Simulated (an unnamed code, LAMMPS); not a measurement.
# Amorphous Si0.9Ge0.1 (94 atoms): from LDA to hybrid functionals, part 2 of 2

What does exact exchange change in amorphous Si0.9Ge0.1 (94 atoms)?

unnamed code; Kohn-Sham DFT, PBE, PAW (set soft_2), plane waves.

The cell: 85 Si and 9 Ge. The quench rate of 3 K/ps is orders of magnitude faster than experiment. The network of bonds at the start is that of the classical potential that made the cell. Sampling is at Γ alone, for a cell whose shortest periodic width is 12 Å.

So far. Step 8 (Functional PBEsol): Forces differ from the reference by 26 meV/Å r.m.s., 3.9 % of their size; the pressure by -2.0 GPa. Step 9 (With scf.algorithm = "direct_min"): Forces differ from the reference by 0.007 meV/Å r.m.s., 0.001 % of their size. It took 1.8 min and 8 cycles; the reference's time can't be set against it, since the two runs asked for unlike analyses.

In doubt: the hybrid run may have settled on a false gap or state (steps 4, 7), so the values of those runs are not to be relied on; a hybrid run on one k-point (steps 4, 7), which bears on gaps, levels and energies.

### 11. The reference in detail

With the settings judged, the reference run is read for its physics.

Neighbours are counted within 2.83 Å (Si-Si), 2.93 Å (Si-Ge), 2.83 Å (Ge-Ge).

Length of the force by element and coordination:

```csv
element,coordination,atoms,mean length of the force (eV/Å),spread,least,most
Ge,all,9,1.01,0.476,0.170,1.70
Si,all,85,1.05,0.511,0.222,3.02
Si,3,1,0.488,0,0.488,0.488
Si,4,77,1.07,0.519,0.222,3.02
Si,5,7,0.867,0.343,0.294,1.48
```

Löwdin charges by element and coordination (they lack the spilled electrons, 0.045 e an atom on average):

| element | coordination | atoms | mean charge (e) | spread | least | most |
| --- | --- | --- | --- | --- | --- | --- |
| Ge | all | 9 | -0.0247 | 0.0352 | -0.086 | 0.0576 |
| Si | all | 85 | 0.0522 | 0.0267 | -0.0224 | 0.116 |
| Si | 3 | 1 | 0.0828 | 0 | 0.0828 | 0.0828 |
| Si | 4 | 77 | 0.0525 | 0.0272 | -0.0224 | 0.116 |
| Si | 5 | 7 | 0.0447 | 0.0178 | 0.0083 | 0.0633 |

States in the cell by windows of 1 eV, zero at the Fermi level; the larger projections on atomic orbitals stand beside the total:

```csv
from (eV),to (eV),total,Si p,Si s,Ge p
-14,-13,0.0,0.0,0.0,0.0
-13,-12,2.0,0.0,1.7,0.0
-12,-11,14.3,3.3,8.9,0.4
-11,-10,26.1,7.4,15.8,0.8
-10,-9,21.1,6.4,12.1,0.6
-9,-8,33.6,11.1,19.3,1.1
-8,-7,23.4,9.7,11.5,1.1
-7,-6,24.2,12.5,9.3,1.2
-6,-5,23.3,13.7,7.5,1.2
-5,-4,30.7,21.6,6.2,2.1
-4,-3,49.4,40.0,4.7,3.8
-3,-2,54.8,46.0,3.4,4.3
-2,-1,46.4,38.0,2.8,4.4
-1,0,26.3,20.0,2.2,3.0
0,1,22.5,14.2,4.6,1.4
1,2,46.6,27.4,9.7,2.6
2,3,51.5,30.2,7.9,3.2
```

The curve was stored every 0.10 eV, coarse against its broadening of 0.08 eV, so these counts are rough.

Between -25 and -14 eV lie 90 more states.

The levels nearest the highest filled one (over half full), pooled over k-points and spins:

```
level less the highest filled one (eV)  occupation
                                -0.502           2
                                -0.327           2
                                -0.268           2
                                -0.107        2.00
                               -0.0292        1.93
                                     0        1.78
                                 0.106       0.207
                                 0.129       0.088
                                 0.250       0.001
                                 0.427           0
                                 0.508           0
                                 0.688           0
```

Electrostatic potential energy in the ac plane at fractional y = 0.003, with atoms of Si and Ge within 0.2 Å of it. With pseudopotentials it is smooth inside the atoms' cores, unlike the true potential.

Ten even steps from '0' (-49 eV) to '9' (10 eV), each cell a mean:
```
99999731258999998645799999999999999
99999610038999985100489999999999999
99999853468999986201588888999999999
99999988788999998767898888999988899
99999985325888667899999989998632379
99999972002774002689999888998400058
99999985225874001689998645788632378
68999888888997546899997312589987776
04799899999999999999998645799998620
03799999999999999999999888999998610
47899998889999999999999999999999864
89999986468987668999999999999998888
99889986468863235899999999999986567
87556888889863224799999999999986457
75334799999986557999999999999888888
85434799999999888899999888999899999
98778899999999853478985225899999999
99976678999998610038972001689999999
99753347999999720148985214799999999
88742236899999976789998878999999887
47875568999999999999999999999998521
16899899999999999999999999999998300
58999999999999999999999999999998643
89999987789999999999999999999999988
```
Columns run along a (12.4 Å; values clipped at the 3rd and 97th percentile), rows up along c (12.4 Å). Atoms in or near the plane, at fractional coordinates: Si at (0.89, 0.76), Si at (0.97, 0.10), Si at (0.25, 0.76), Si at (0.68, 0.26), Si at (0.43, 0.74), Si at (0.52, 0.91), Si at (0.99, 0.61), Si at (0.47, 0.25), Ge at (0.14, 0.19), Ge at (0.41, 0.45).

Valence density in the ac plane at fractional y = 0.003, with atoms of Si and Ge within 0.2 Å of it. It is the smooth field of the valence electrons, not physical close to the nuclei.

Values in e/Å³, 13 rows by 16 columns, each cell a mean:
```
 0  0  0  0  0  0  0  0  0  0  0  0  0  0  0  0
 0  0  0  0  0  0  0  0  0  0  0  0  0  0  0  0
 0  0  0  0  0  0  0  0  0  0  0  0  0  0  0  0
 0  0  0  0  0  0  0  0  0  0  0  0  0  0  0  0
 0  0  0  0  0  0  0  0  0  0  0  0  0  0  0  0
 0  0  0  0  0  0  0  0  0  0  0  0  0  0  0  0
 0  0  0  0  0  0  5  2  0  0  0  0  0  0  0  0
 1  3  1  0  0  0  9  3  0  0  0  0  0  0  0  0
 1  3  1  0  0  0  0  0  0  0  0  0  0  0  0  0
 0  1  1  0  0  0  0  0  0  0  0  0  0  0  0  0
 0  2 12  1  0  0  0  0  0  0  0  0  0  0  0  0
 0  0  0  0  0  0  0  0  0  0  0  0  0  0  0  0
 0  0  0  0  0  0  0  0  0  0  0  0  0  0  0  0
```
Columns run along a (12.4 Å), rows up along c (12.4 Å). Atoms in or near the plane, at fractional coordinates: Si at (0.89, 0.76), Si at (0.97, 0.10), Si at (0.25, 0.76), Si at (0.68, 0.26), Si at (0.43, 0.74), Si at (0.52, 0.91), Si at (0.99, 0.61), Si at (0.47, 0.25), Ge at (0.14, 0.19), Ge at (0.41, 0.45).

Mean Löwdin charges: Ge -0.02, Si +0.05 e (they miss 0.90 % of the electrons, so they add up to more than the cell's charge). Charges this small depend on the projection, at times even in sign. Within 0.4 eV of the Fermi level the largest share is Si p (73 % of the projected weight).

### 12. Local order

These statistics describe the geometry on which the runs were made.

Density 2.65 g/cm³, 20.29 Å³ an atom.

Pair distribution functions g(r), in bins of 0.1 Å:

```csv
r (Å),total,Si-Si,Si-Ge,Ge-Ge
2.05,0.00,0.00,0.00,0.00
2.15,0.08,0.09,0.00,0.00
2.25,1.87,2.21,0.38,0.00
2.35,4.86,4.88,4.99,0.00
2.45,2.93,2.73,3.66,6.37
2.55,1.28,1.11,2.14,0.00
2.65,0.34,0.42,0.00,0.00
2.75,0.09,0.06,0.27,0.00
2.85,0.00,0.00,0.00,0.00
2.95,0.08,0.10,0.00,0.00
3.05,0.26,0.32,0.00,0.00
3.15,0.21,0.13,0.59,0.00
3.25,0.36,0.32,0.37,3.49
3.35,0.61,0.60,0.71,0.00
3.45,0.67,0.67,0.34,6.30
3.55,1.17,1.06,1.58,3.02
3.65,1.70,1.64,2.09,0.00
3.75,2.00,2.06,1.70,2.63
3.85,2.05,2.11,1.74,2.56
3.95,1.65,1.62,1.90,0.00
4.05,1.74,1.64,2.29,0.00
4.15,1.30,1.22,1.62,2.15
4.25,1.37,1.51,0.77,0.00
4.35,0.93,1.07,0.31,0.00
4.45,0.61,0.66,0.40,0.00
4.55,0.88,0.85,0.96,1.79
4.65,0.70,0.74,0.46,1.75
4.75,0.73,0.78,0.52,0.00
4.85,0.73,0.80,0.34,1.58
4.95,0.67,0.62,0.97,0.00
5.05,0.81,0.77,1.01,0.00
5.15,0.83,0.83,0.89,0.00
5.25,0.90,0.92,0.86,0.00
5.35,0.90,0.85,1.04,2.59
5.45,0.89,0.93,0.74,0.00
5.55,1.12,1.08,1.29,1.21
5.65,1.15,1.16,0.93,4.72
5.75,1.24,1.23,1.32,0.00
5.85,0.98,1.01,0.81,2.17
5.95,1.16,1.12,1.40,0.00
6.05,1.14,1.10,1.19,3.08
6.15,1.11,1.16,0.89,0.98
```

Bonds by pair of elements; cutoffs follow the first minimum of g(r), held within bounds set by covalent radii, and pairs that aren't listed don't count as bonded:

| pair A-B | cutoff (Å) | bonds | mean length (Å) | spread (Å) | shortest (Å) | B about A | A about B |
| --- | --- | --- | --- | --- | --- | --- | --- |
| Si-Si | 2.83 | 156 | 2.39 | 0.107 | 2.14 | 3.67 | 3.67 |
| Si-Ge | 2.93 | 34 | 2.43 | 0.089 | 2.26 | 0.4 | 3.78 |
| Ge-Ge | 2.83 | 1 | 2.44 | 0 | 2.44 | 0.222 | 0.222 |

How many atoms have how many bonded neighbours:

```
element  mean  3   4  5
     Ge     4  0   9  0
     Si  4.07  1  77  7
```

Rings of the network by King's shortest-path rule, up to 12 atoms, one path for each pair of neighbours; H, halogens, alkali and alkaline-earth atoms are left out, and the last column divides by all other atoms, bonded or not:

| ring size (atoms) | rings | per network atom |
| --- | --- | --- |
| 4 | 2 | 0.021 |
| 5 | 49 | 0.521 |
| 6 | 82 | 0.872 |
| 7 | 44 | 0.468 |
| 8 | 4 | 0.043 |

Counting bonds as in the table, all Ge atoms have 4 and 91 % of Si atoms have 4 bonded neighbours. Rings of 6 atoms are the most common (45 % of those counted); sizes run from 4 to 8.

Local excerpt of 13 atoms (numbers count through the whole input) about Ge93, whose charge lies farthest from its element's mean; x, y, z are measured from there.

| atom | x | y | z | distance (Å) | bonds | Löwdin charge (e) | Fx | Fy | Fz (eV/Å) |
| --- | --- | --- | --- | --- | --- | --- | --- | --- | --- |
| Ge93 | 0.00 | 0.00 | 0.00 | 0.00 | 4 | 0.06 | 1.46 | -0.35 | -0.12 |
| Si50 | 0.01 | 2.40 | 0.05 | 2.40 | 4 | 0.03 | 0.13 | 0.05 | 0.96 |
| Si14 | -1.99 | -1.04 | 0.87 | 2.41 | 5 | 0.04 | -0.26 | -0.49 | -1.37 |
| Ge87 | 0.70 | -0.56 | -2.27 | 2.44 | 4 | -0.03 | -1.34 | 0.02 | 1.05 |
| Si73 | 1.87 | -1.04 | 1.42 | 2.57 | 4 | 0.06 | -0.49 | -0.80 | -1.12 |
| Si72 | -1.20 | -0.41 | 2.89 | 3.15 | 4 | 0.08 | 0.82 | 0.23 | 0.71 |
| Si2 | -3.16 | 0.78 | -0.30 | 3.27 | 4 | 0.03 | -0.61 | 0.53 | 0.20 |
| Ge86 | -0.52 | 1.86 | 2.65 | 3.28 | 4 | -0.04 | 0.70 | 1.15 | -0.67 |
| Si21 | -1.82 | -3.10 | -0.59 | 3.64 | 4 | 0.05 | 0.82 | 0.16 | 0.32 |
| Si34 | -1.39 | -0.56 | -3.44 | 3.75 | 4 | 0.02 | -0.93 | -0.11 | 0.78 |
| Si85 | 2.42 | 2.89 | -0.18 | 3.77 | 5 | 0.01 | 0.10 | 0.17 | -0.22 |
| Si29 | 0.80 | -1.50 | 3.44 | 3.84 | 4 | 0.07 | -0.15 | -0.51 | -0.47 |
| Si62 | 1.51 | -2.72 | -2.52 | 4.00 | 4 | 0.07 | 0.01 | -1.11 | -1.01 |

The column of bonds counts only the pairs Si-Si within 2.83 Å, Si-Ge within 2.93 Å, Ge-Ge within 2.83 Å; other neighbours, such as metal atoms beside each other in a compound, aren't counted, and periodic images can show an atom twice.

### 13. Outcome

| Quantity | Value |
| --- | --- |
| free energy per atom | -985.8656 eV/atom |
| pressure | 1.607 GPa |
| r.m.s. force component | 0.6711 eV/Å |
| wall time of the 7 DFT runs | 21 min |

In words: Of the numerical variants, scf.algorithm = "direct_min" (0.001 %) stays within 1 % of the reference. The doubt told above concerns functional HSE06 (14 %) and functional PBE0 (17 %). Among the changes of functional, dispersion, potentials or spin set against this reference that can be judged, functional r2SCAN (500 eV) moves the forces most, by 83 meV/Å r.m.s. (12 %). Left aside here: functional HSE06 (97 meV/Å) and functional PBE0 (112 meV/Å).

Counting bands leaves a spacing of only 0.11 eV (at Γ alone), which the smearing bridges: 4 levels are partly filled by over 2 %, so a gap, if any, is small at this level. Counting bonds as in the table, all Ge atoms have 4 and 91 % of Si atoms have 4 bonded neighbours.

**Limits.** The force components of 0.67 eV/Å r.m.s. reflect the temperature of the frame as well as the gap between the generating potential and DFT. The pressure of 1.6 GPa is that of one thermal frame, in which the classical model's bond lengths enter as well as the volume, without the kinetic term.

Wall times in the study that this comes from, which may hold more runs than are used here (Si85Ge9, 94 atoms), on shared hosts:

| program | run | level | k-mesh | cutoff | hardware | runs | wall time |
| --- | --- | --- | --- | --- | --- | --- | --- |
| unnamed code | SCF and DOS | PBE | 1×1×1 | 420 eV | 4 threads of Arm Neoverse V2 | 2 | 25 s to 1.8 min each |
| unnamed code | SCF and DOS | HSE06 | 1×1×1 | 420 eV | 4 threads of Arm Neoverse V2 | 1 | 7.7 min |
| unnamed code | SCF and DOS | r2SCAN | 1×1×1 | 500 eV | 4 threads of Arm Neoverse V2 | 1 | 64 s |
| unnamed code | SCF and DOS | LDA | 1×1×1 | 420 eV | 4 threads of Arm Neoverse V2 | 1 | 21 s |
| unnamed code | SCF and DOS | PBE0 | 1×1×1 | 420 eV | 4 threads of Arm Neoverse V2 | 1 | 9.2 min |
| unnamed code | SCF and DOS | PBEsol | 1×1×1 | 420 eV | 4 threads of Arm Neoverse V2 | 1 | 22 s |

[Logs are printed without paths, hosts, clocks, repeated set-up lines and the standing remarks that a program may print on its own settings, such as how far it seeks lower states.]

[Hosts, paths, dates, database ids (printed as entryN), source tags and the programs' standing remarks are cut or masked in the printed files.]
